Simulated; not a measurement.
# Random alloy of the diamond Si-Ge line, x = 0.25 (64 atoms): geometry optimisation

Wanted: the relaxed structure of random alloy of the diamond Si-Ge line, x = 0.25 (64 atoms) and its electronic structure.

Method: Kohn-Sham DFT, PBE, PAW (set soft_2), plane waves.

### Step 1. Set-up

The cell holds 64 atoms: 48 Si and 16 Ge. Cell: a = 11.084 Å, b = 11.084 Å, c = 11.084 Å, α = 90.0°, β = 90.0°, γ = 90.0°. It derives from Si (diamond Si-Ge) and Ge, repeated 2×2×2. Diamond Si-Ge: 64 atoms, 16 of 64 Si sites given to Ge at random, cell and internal coordinates interpolated linearly between the end members (Vegard's rule); not relaxed, displaced by a Gaussian of 0.02 Å. Lattice constants are starting values near those of PBE.

Limits known from the start: The host structure and its lattice constant were typed by rule, without a check against the phase diagram. Only the Γ point is sampled in the main run, in a cell whose shortest periodic width is 11 Å.

### Step 2. Single point at the start

A single point comes first, to see the forces before anything moves.

input.yaml

```yaml
crystal:
  lattice:
    - [11.0835, 0.0, 0.0]
    - [0.0, 11.0835, 0.0]
    - [0.0, 0.0, 11.0835]
  atoms:
    - { symbol: Si, position: [0.00293, 0.9989, 0.99905] }
    - { symbol: Si, position: [0.12306, 0.12656, 0.12085] }
    - { symbol: Si, position: [0.00315, 0.24863, 0.25058] }
    - { symbol: Si, position: [0.12455, 0.37764, 0.37128] }
    - { symbol: Ge, position: [0.24942, 0.99931, 0.25205] }
    - { symbol: Si, position: [0.37302, 0.12469, 0.37342] }
    - { symbol: Si, position: [0.25008, 0.25105, 0.99801] }
    - { symbol: Si, position: [0.37707, 0.37663, 0.12591] }
    - { symbol: Ge, position: [0.00163, 0.99877, 0.49978] }
    - { symbol: Ge, position: [0.12331, 0.12452, 0.62596] }
    - { symbol: Si, position: [0.99875, 0.24928, 0.74876] }
    - { symbol: Si, position: [0.12347, 0.37379, 0.87498] }
    - { symbol: Ge, position: [0.24798, 0.00042, 0.753] }
    - { symbol: Si, position: [0.37634, 0.12465, 0.8734] }
    - { symbol: Si, position: [0.24865, 0.25305, 0.50009] }
    - { symbol: Ge, position: [0.37385, 0.37534, 0.62879] }
    - { symbol: Si, position: [0.00022, 0.50111, 0.00054] }
    - { symbol: Si, position: [0.12436, 0.62294, 0.12437] }
    - { symbol: Si, position: [0.99962, 0.75106, 0.25151] }
    - { symbol: Si, position: [0.12668, 0.87552, 0.3766] }
    - { symbol: Ge, position: [0.24864, 0.50226, 0.25093] }
    - { symbol: Si, position: [0.37446, 0.62588, 0.37486] }
    - { symbol: Si, position: [0.25204, 0.75274, 0.00394] }
    - { symbol: Si, position: [0.37248, 0.87239, 0.12409] }
    - { symbol: Si, position: [0.00029, 0.50158, 0.50057] }
    - { symbol: Si, position: [0.12135, 0.62445, 0.62649] }
    - { symbol: Si, position: [0.00042, 0.75138, 0.7496] }
    - { symbol: Ge, position: [0.12464, 0.87534, 0.87574] }
    - { symbol: Si, position: [0.25036, 0.50021, 0.74879] }
    - { symbol: Si, position: [0.37568, 0.62522, 0.87704] }
    - { symbol: Ge, position: [0.25216, 0.75033, 0.49932] }
    - { symbol: Si, position: [0.37385, 0.87576, 0.62514] }
    - { symbol: Si, position: [0.49938, 8.0e-05, 0.99888] }
    - { symbol: Ge, position: [0.62626, 0.12419, 0.12721] }
    - { symbol: Si, position: [0.50073, 0.25107, 0.24802] }
    - { symbol: Si, position: [0.62531, 0.37634, 0.37328] }
    - { symbol: Si, position: [0.74952, 6.0e-05, 0.24752] }
    - { symbol: Ge, position: [0.87557, 0.12653, 0.37345] }
    - { symbol: Ge, position: [0.75063, 0.24763, 0.99993] }
    - { symbol: Si, position: [0.87208, 0.37702, 0.12574] }
    - { symbol: Si, position: [0.49996, 0.9986, 0.5023] }
    - { symbol: Si, position: [0.62855, 0.12165, 0.62723] }
    - { symbol: Si, position: [0.50294, 0.25061, 0.74784] }
    - { symbol: Ge, position: [0.62656, 0.37467, 0.87391] }
    - { symbol: Si, position: [0.74778, 0.00099, 0.75143] }
    - { symbol: Si, position: [0.87387, 0.12594, 0.87294] }
    - { symbol: Si, position: [0.75145, 0.25008, 0.49966] }
    - { symbol: Ge, position: [0.87482, 0.37657, 0.62635] }
    - { symbol: Ge, position: [0.50096, 0.50025, 0.00014] }
    - { symbol: Si, position: [0.62612, 0.62542, 0.12623] }
    - { symbol: Si, position: [0.49944, 0.74561, 0.25187] }
    - { symbol: Si, position: [0.62895, 0.8758, 0.37482] }
    - { symbol: Si, position: [0.74975, 0.49979, 0.25003] }
    - { symbol: Si, position: [0.87298, 0.62407, 0.3732] }
    - { symbol: Si, position: [0.75045, 0.74946, 0.00089] }
    - { symbol: Ge, position: [0.87468, 0.87678, 0.12539] }
    - { symbol: Si, position: [0.50395, 0.49658, 0.49883] }
    - { symbol: Si, position: [0.62663, 0.62956, 0.62455] }
    - { symbol: Si, position: [0.50008, 0.74959, 0.7524] }
    - { symbol: Si, position: [0.62448, 0.87623, 0.87442] }
    - { symbol: Si, position: [0.7477, 0.50057, 0.75091] }
    - { symbol: Ge, position: [0.87733, 0.6248, 0.87389] }
    - { symbol: Si, position: [0.75102, 0.75043, 0.50051] }
    - { symbol: Si, position: [0.87487, 0.87709, 0.62567] }
kpoints:
  mp_grid: { grid: [1, 1, 1] }
hamiltonian:
  xc: pbe
scf:
  occupations: { method: fermi_dirac, width: 0.025 }
output:
  forces: true
```

Run with:

```bash
$ dft run input.yaml --threads 4 --pin off --max-ram 8192MiB --backend cpu --events-out ev --progress --plain --runs-dir out
```

Numbers of over 12 decimals in the logs are rounded to 6 here.

What it wrote:

```text
Engine: dft, aarch64-unknown-linux-gnu
Pseudopotentials: kind: paw
Pseudopotential: Si, paw, valence charge 4, recommended cutoff 420 eV (normal), Si.paw
Pseudopotential: Ge, paw, valence charge 14, recommended cutoff 420 eV (normal), Ge.paw
[... 5 lines on functional and potentials left out ...]
Crystal: 64 atoms, lattice volume = 1361.541 Å³
Basis set: ecut = 420 eV, 26745 PW (Γ), exchange–correlation on 150×150×150 points (8 copies of the dense FFT grid, shifted against one another)
Bands: 272, of which v1, the nominal top of the filled ones, is band 208 counted from 1 (207 counted from 0)
Symmetry: 1 space group operations
Space group: P1 (ITA 1), of the structure as read, at distance tolerance 1.1e-4 Å
k-points: 1
[... 5 lines on functional and potentials left out ...]
Initial density: superposition of atomic densities (neutral atoms: chi_scale 0, normalization atom), corrected by the library's trained network
Initial wavefunctions: pseudopotential atomic-orbital guess
Functional: x = pbe(κ = 0.804, μ = 0.219515), c = pbe(β = 0.066725)
SCF iter   1: F=—  HF=-99229.906169 eV  |F-HF|=—  |Δ(HF+E_count)|=         —  Δρ=1.84e-3  dr2=6.95e-2  ethr=1.77e-3  ⟨swp⟩=7.0  Hψ=1204  notcnv=0  defer=19
preconditioner: auto → Resta (q_TF=auto, 2.239 Å⁻¹)  ε∞=5.1  [insulator: Δε(μ)=0.659 eV  Ē_g=7.910 eV  σ=0.025 eV  W_gap=1.00  n_scr=250 (ndim 8)  ℏωp=16.1 eV  f_vac=0.000  D(μ)=0.00/eV (n_scr^D=0)  ε∞_Penn≈5.1]
SCF iter   2: F=—  HF=-99229.890463 eV  |F-HF|=—  |Δ(HF+E_count)|=   1.57e-2  Δρ=1.13e-3  dr2=2.67e-2  ethr=1.67e-5  ⟨swp⟩=2.0  Hψ=527  notcnv=0  defer=48
SCF iter   3: F=—  HF=-99229.890929 eV  |F-HF|=—  |Δ(HF+E_count)|=   4.66e-4  Δρ=6.55e-4  dr2=5.43e-3  ethr=6.43e-6  ⟨swp⟩=2.0  Hψ=441  notcnv=0  defer=17
automatic band count: iteration 3 solves 241 bands in place of 272: the levels show a gap, and the empty bands left out lie too high to hold charge; the band table lists the bands solved (type scf.n_extra_bands for more)
SCF iter   4: F=—  HF=-99229.886340 eV  |F-HF|=—  |Δ(HF+E_count)|=   4.59e-3  Δρ=2.04e-4  dr2=4.99e-4  ethr=1.31e-6  ⟨swp⟩=2.0  Hψ=432  notcnv=0  defer=17
SCF iter   5: F=—  HF=-99229.886571 eV  |F-HF|=—  |Δ(HF+E_count)|=   2.30e-4  Δρ=5.72e-5  dr2=4.95e-5  ethr=1.20e-7  ⟨swp⟩=2.0  Hψ=432  notcnv=0  defer=17
SCF iter   6: F=—  HF=-99229.885989 eV  |F-HF|=—  |Δ(HF+E_count)|=   5.82e-4  Δρ=1.26e-5  dr2=1.91e-6  ethr=1.19e-8  ⟨swp⟩=2.0  Hψ=432  notcnv=0  defer=17
SCF iter   7: F=—  HF=-99229.885992 eV  |F-HF|=—  |Δ(HF+E_count)|=   3.41e-6  Δρ=3.44e-6  dr2=1.94e-7  ethr=4.59e-10  ⟨swp⟩=2.0  Hψ=432  notcnv=0  defer=17
SCF iter   8: F=-99229.885992 eV  HF=-99229.885992 eV  |F-HF|=1.47e-8  |Δ(HF+E_count)|=   5.18e-8  Δρ=1.39e-6  dr2=2.02e-8  ethr=2.40e-11  ⟨swp⟩=4.0  Hψ=788  notcnv=0
SCF 1 converged in 8 iterations: F = -99229.885992 eV  dr2 = 2.02e-8
  greatest PAW one-centre occupation: 0.998 electrons in one spin orbital (limit 2), on the Ge atom at site 12 (counted from 0), in its partial waves of l = 2
SCF converged after 8 iterations
Free energy (F): -99229.885992 eV
Harris-Foulkes:  -99229.885992 eV  (|F-HF|=1.47e-8)
Internal energy: -99229.885987 eV  (E = F + TS)
E sigma→0 (E₀):  -99229.885990 eV
Entropy (-TS):   -0.000005 eV (-0.000 meV/atom)
Fermi energy:    6.968938 eV
--- Per-component energies (eV) ---
  E_band       = -2436.256905
  E_kinetic    = 3715.518310
  E_local      = -51613.931661  (includes V_loc(G=0)·N_el)
  E_nonlocal   = 7943.120876
  E_hartree    = 22969.389334
  E_xc         = -3847.411302
  E_vxc        = -3264.605388  (∫ρ·V_xc dr)
  E_paw        = -56946.432879  (= ΣΔE_a)
  E_vpaw       = -5155.155922  (= ΣTr[D̂ρ^β])
  E_aug_tail   = 0.004453  (compensation charges beyond the density's cutoff)
  E_ewald      = -21450.143119
  E_smearing   = -0.000005  (= −TS)
  E_closure    = -0.000000  (closes the sum)
  Σ components = -99229.885992   (vs F -99229.885992, Δ=0.00e0)
--- Forces (eV/Å), atoms counted from 1 ---
  atom   1  Si    -0.67289696     0.73950680    -0.06340884
  atom   2  Si     0.28189604     0.02501846     0.17987450
  atom   3  Si    -0.23777339     0.62463813    -0.62754980
  atom   4  Si    -0.21510285    -0.42511660     0.81372832
  atom   5  Ge    -0.19735291     0.14436475    -0.62695074
  atom   6  Si     0.61194993     0.51406576     0.62618210
  atom   7  Si     0.24377193    -0.00906902     0.15052239
  atom   8  Si    -0.39828134    -0.50855306    -0.11633000
  atom   9  Ge    -0.31334137    -0.30330279    -0.07621420
  atom  10  Ge     0.26144368     0.67501789    -0.16083258
  atom  11  Si    -0.01575804     0.14646998     0.58713904
  atom  12  Si     0.09722754     0.17600521    -0.12221266
  atom  13  Ge     0.77138981     0.05631355    -0.39607326
  atom  14  Si     0.26011468     0.47732546     0.29634211
[...]
atom  63  Si     0.19294315     0.14404476    -0.11880743
  atom  64  Si    -0.24408043    -0.36864975     0.23706258
  max |Σ_I F_I| component: 2.17e-6 eV/Å
```

The job ended after 11 s (4 threads of Arm Neoverse V1, shared host; peak memory 1.3 GiB).

The run gave:

| Item | Value |
| --- | --- |
| free energy | -99229.8860 eV |
| free energy per atom | -1550.4670 eV/atom |
| SCF cycles | 8 |
| r.m.s. force component | 0.3636 eV/Å |
| longest force | 1.023 eV/Å |
| Fermi energy | 6.969 eV |

The r.m.s. force component of 0.36 eV/Å sets the starting point.

Length of the force by element:

```csv
element,coordination,atoms,mean length of the force (eV/Å),spread,least,most
Ge,all,16,0.507,0.201,0.170,0.869
Si,all,48,0.614,0.231,0.170,1.02
```

### Step 3. Cell and atoms relaxed

Cell and atoms are freed together, to release stress as well as forces.

input.yaml: that of step 2 with these lines changed.

```diff
@@ -15 +15,5 @@
   forces: true
+relax:
+  f_tol: 0.04
+  max_steps: 150
+  cell: {}
```

What it wrote:

```text
[...]
Crystal: 64 atoms, lattice volume = 1361.541 Å³
Basis set: ecut = 420 eV, 26745 PW (Γ), exchange–correlation on 150×150×150 points (8 copies of the dense FFT grid, shifted against one another)
Bands: 272, of which v1, the nominal top of the filled ones, is band 208 counted from 1 (207 counted from 0)
Symmetry: 1 space group operations
[...]
k-points: 1
[...]
SCF iter   1: F=—  HF=-99229.906169 eV  |F-HF|=—  |Δ(HF+E_count)|=         —  Δρ=1.84e-3  dr2=6.95e-2  ethr=1.77e-3  ⟨swp⟩=7.0  Hψ=1204  notcnv=0  defer=19
[...]
SCF iter   8: F=-99229.885992 eV  HF=-99229.885992 eV  |F-HF|=8.29e-9  |Δ(HF+E_count)|=   3.73e-9  Δρ=1.40e-6  dr2=1.93e-8  ethr=2.40e-11  ⟨swp⟩=4.0  Hψ=886  notcnv=0
SCF 1 converged in 8 iterations: F = -99229.885992 eV  dr2 = 1.93e-8
[...]
relax step   1: F+E_penalty+E_count = -99229.88599227 eV  Δ(F+E_penalty+E_count) = +0.000e0 eV  max|allowed force component| = 9.026e-1 eV/Å  Δτ_max = 0.0000 Å  P = +0.307 GPa  Ω = 1361.541 Å³  (8 SCF iters, dr2 threshold 1.00e-7 eV, accepted)
[...]
relax step   2: F+E_penalty+E_count = -99230.69989860 eV  Δ(F+E_penalty+E_count) = -8.139e-1 eV  max|allowed force component| = 2.108e-1 eV/Å  Δτ_max = 0.0814 Å  P = +0.069 GPa  Ω = 1363.450 Å³  energy of the carried Pulay correction = -2.464e-4 eV  (6 SCF iters, dr2 threshold 6.40e-6 eV, accepted)
[...]
relax step   3: F+E_penalty+E_count = -99230.74402155 eV  Δ(F+E_penalty+E_count) = -4.412e-2 eV  max|allowed force component| = 1.066e-2 eV/Å  Δτ_max = 0.0228 Å  P = -0.009 GPa  Ω = 1364.839 Å³  energy of the carried Pulay correction = -4.255e-4 eV  (5 SCF iters, dr2 threshold 2.78e-6 eV, accepted)
[...]
relax step   4: F+E_penalty+E_count = -99230.74401813 eV  Δ(F+E_penalty+E_count) = +3.419e-6 eV  max|allowed force component| = 1.072e-2 eV/Å  Δτ_max = 0.0000 Å  P = -0.008 GPa  Ω = 1364.839 Å³  stress off target by 2.07e-2 GPa  SCF on the basis re-selected at this cell (its energy is not comparable with the rows above)  (6 SCF iters)
basis re-selected at this cell: Δ(F+E_penalty+E_count) = +3.419e-6 eV, ΔP = +0.001 GPa vs the last step (what re-selecting the basis moved, of the pressure what is left beyond the Pulay correction that the steps carried, after the strain that the cell walked since its last selection, [...]
SCF converged after 6 iterations
Free energy (F): -99230.744018 eV
[...]
Internal energy: -99230.744011 eV  (E = F + TS)
E sigma→0 (E₀):  -99230.744015 eV
Entropy (-TS):   -0.000007 eV (-0.000 meV/atom)
Fermi energy:    6.911968 eV
[...]
--- Forces (eV/Å), atoms counted from 1 ---
  atom   1  Si    -0.00582400     0.00927298    -0.00049083
  atom   2  Si     0.00024359    -0.00250578     0.00021415
  atom   3  Si    -0.00105182    -0.00401131    -0.00409473
  atom   4  Si    -0.00296099     0.00325501     0.00111756
  atom   5  Ge    -0.00039524     0.00815830    -0.00706199
  atom   6  Si     0.00209483    -0.00239104    -0.00139822
  atom   7  Si    -0.00459140    -0.00029580    -0.00213179
  atom   8  Si     0.00273157    -0.00825290    -0.00029229
  atom   9  Ge    -0.00198710     0.00291273    -0.00582770
  atom  10  Ge     0.00198379     0.00088216     0.00143232
  atom  11  Si    -0.00066958    -0.00415044     0.00632515
  atom  12  Si     0.00176960     0.00107935     0.00220504
  atom  13  Ge    -0.00209833    -0.00676583    -0.00106814
  atom  14  Si    -0.00554759     0.00057840     0.00419299
[...]
atom  63  Si     0.00593394    -0.00195002     0.00035034
  atom  64  Si    -0.00191909     0.00290687     0.00328327
  max |Σ_I F_I| component: 2.26e-6 eV/Å
--- Stress (GPa, compression-positive) ---
       -0.019509      -0.004210       0.003445
       -0.004210      -0.001231      -0.006627
        0.003445      -0.006627      -0.004312
  P = ⅓ Tr σ = -0.0084 GPa (-0.084 kbar)
--- Relaxed structure (3 steps of the walk, 3 accepted, 1 SCFs on fresh bases) ---
  F+E_penalty+E_count = -99230.74401813 eV   max|allowed force component| = 1.072e-2 eV/Å   (the final SCF, on the basis selected at the relaxed cell)
  cell:  # Å, volume = 1364.8389 Å³
    - [11.094337, 0.000857851, -0.000434619]
    - [0.000857851, 11.091195, 0.00140295]
    - [-0.000434619, 0.00140295, 11.091792]
  atoms:
    - { symbol: Si, position: [-2.272904909689031e-5, 1.003208, 1.000214] }
    - { symbol: Si, position: [0.123832, 0.128551, 0.122656] }
    - { symbol: Si, position: [0.00154448, 0.253057, 0.248613] }
    - { symbol: Si, position: [0.123863, 0.374574, 0.375687] }
[...]
- { symbol: Si, position: [0.871799, 0.872089, 0.626638] }
```

It took 37 s on 4 threads; peak memory 1.3 GiB; 2.3 min of CPU time.

The steps of the relaxation:

```csv
step,energy less that of the first step (eV),largest force component (eV/Å),pressure (GPa),volume (Å³)
1,0.0000,0.9026,0.31,1361.54
2,-0.8139,0.2108,0.07,1363.45
3,-0.8580,0.0107,-0.01,1364.84
4*,-0.8580,0.0107,-0.01,1364.84
```

Relaxation steps marked * repeat the geometry before them on a plane-wave basis chosen anew for their cell, so energy and pressure can jump there.

```csv
cell as run,before,after,change
a (Å),11.084,11.094,+0.1 %
b (Å),11.084,11.091,+0.1 %
c (Å),11.084,11.092,+0.1 %
α (°),90.00,89.99,-0.0 %
volume (Å³/atom),21.27,21.33,+0.2 %
```

The atoms that moved most (Å, as changes of fractional coordinates times the final cell):

```csv
atom,dx,dy,dz,length
Ge13,0.085,0.003,-0.025,0.089
Si32,0.074,-0.004,-0.007,0.074
Si40,0.069,0.019,0.020,0.074
Si37,-0.033,-0.028,0.056,0.070
Si57,-0.010,0.067,-0.005,0.068
Si47,-0.067,0.007,0.004,0.068
Si51,0.028,0.059,-0.015,0.067
Si64,-0.034,-0.055,0.011,0.066
```

The relaxation changed the energy by -13.4 meV/atom, and atoms moved by 0.049 Å r.m.s., 0.089 Å at most.

### Step 4. Local order after relaxation

Bonds before and after, by the cutoffs listed below:

```csv
pair,bonds before,bonds after,mean before (Å),mean after (Å),spread before (Å),spread after (Å)
Si-Si,71,71,2.401,2.382,0.029,0.008
Si-Ge,50,50,2.398,2.421,0.024,0.010
Ge-Ge,7,7,2.405,2.465,0.017,0.005
```

Density 3.05 g/cm³, 21.33 Å³ an atom.

Pair distribution functions g(r), in bins of 0.2 Å:

```csv
r (Å),total,Si-Si,Si-Ge,Ge-Ge
2.30,3.34,5.95,0.00,0.00
2.50,2.56,0.00,6.00,4.85
2.70,0.00,0.00,0.00,0.00
2.90,0.00,0.00,0.00,0.00
3.10,0.00,0.00,0.00,0.00
3.30,0.00,0.00,0.00,0.00
3.50,0.00,0.00,0.00,0.00
3.70,0.00,0.00,0.00,0.00
3.90,6.54,6.57,6.48,6.58
4.10,0.08,0.06,0.13,0.00
4.30,0.00,0.00,0.00,0.00
4.50,2.46,2.40,2.61,2.04
4.70,2.36,2.33,2.47,1.99
4.90,0.00,0.00,0.00,0.00
5.10,0.00,0.00,0.00,0.00
5.30,0.00,0.00,0.00,0.00
5.50,1.61,1.52,1.89,0.83
5.70,0.04,0.04,0.04,0.00
5.90,0.22,0.28,0.12,0.24
6.10,2.57,2.57,2.51,3.00
6.30,0.00,0.00,0.00,0.00
6.50,0.00,0.00,0.00,0.00
6.70,2.57,2.40,2.83,2.50
6.90,1.85,1.97,1.72,1.54
7.10,1.14,1.05,1.20,1.49
7.30,1.48,1.52,1.53,0.81
7.50,0.00,0.00,0.00,0.00
7.70,0.19,0.13,0.30,0.07
```

Bonds by pair of elements; cutoffs follow the first minimum of g(r), held within bounds set by covalent radii, and pairs that aren't listed don't count as bonded:

```csv
pair A-B,cutoff (Å),bonds,mean length (Å),spread (Å),shortest (Å),B about A,A about B
Si-Si,2.77,71,2.38,0.008,2.36,2.96,2.96
Si-Ge,2.83,50,2.42,0.01,2.40,1.04,3.12
Ge-Ge,2.88,7,2.46,0.005,2.46,0.875,0.875
```

How many atoms have how many bonded neighbours:

```csv
element,mean,4
Ge,4,16
Si,4,48
```

Bond angles, per cent of each kind in bins of 5°:

```csv
angle (°),Si-Si-Si,Ge-Si-Si,Si-Ge-Si,Ge-Ge-Si,Ge-Si-Ge
105–110,53.5,87.5,61.0,93.8,100.0
110–115,46.5,12.5,39.0,6.2,0.0
```

Bond angles (no mean is given where the spread exceeds 20°):

```csv
angle,count,mean (°),spread (°)
Si-Si-Si,157,110,0.8
Ge-Si-Si,112,109,0.8
Si-Ge-Si,59,110,0.9
Ge-Ge-Si,32,109,0.7
Ge-Si-Ge,19,108,0.6
```

Rings of the network by King's shortest-path rule, up to 12 atoms, one path for each pair of neighbours; H, halogens, alkali and alkaline-earth atoms are left out, and the last column divides by all other atoms, bonded or not:

```csv
ring size (atoms),rings,per network atom
6,127,1.98
```

Counting bonds as in the table, all Ge atoms have 4 and all Si atoms have 4 bonded neighbours. The Si-Si-Si angle averages 110° with a spread of 0.8°. All rings counted have 6 atoms.

(Continued in part 2 of 3.)

[Logs are printed without paths, hosts, clocks, repeated set-up lines and the standing remarks that a program may print on its own settings, such as how far it seeks lower states.]

[Hosts, paths, dates, database ids (printed as entryN), source tags and the programs' standing remarks are cut or masked in the printed files.]
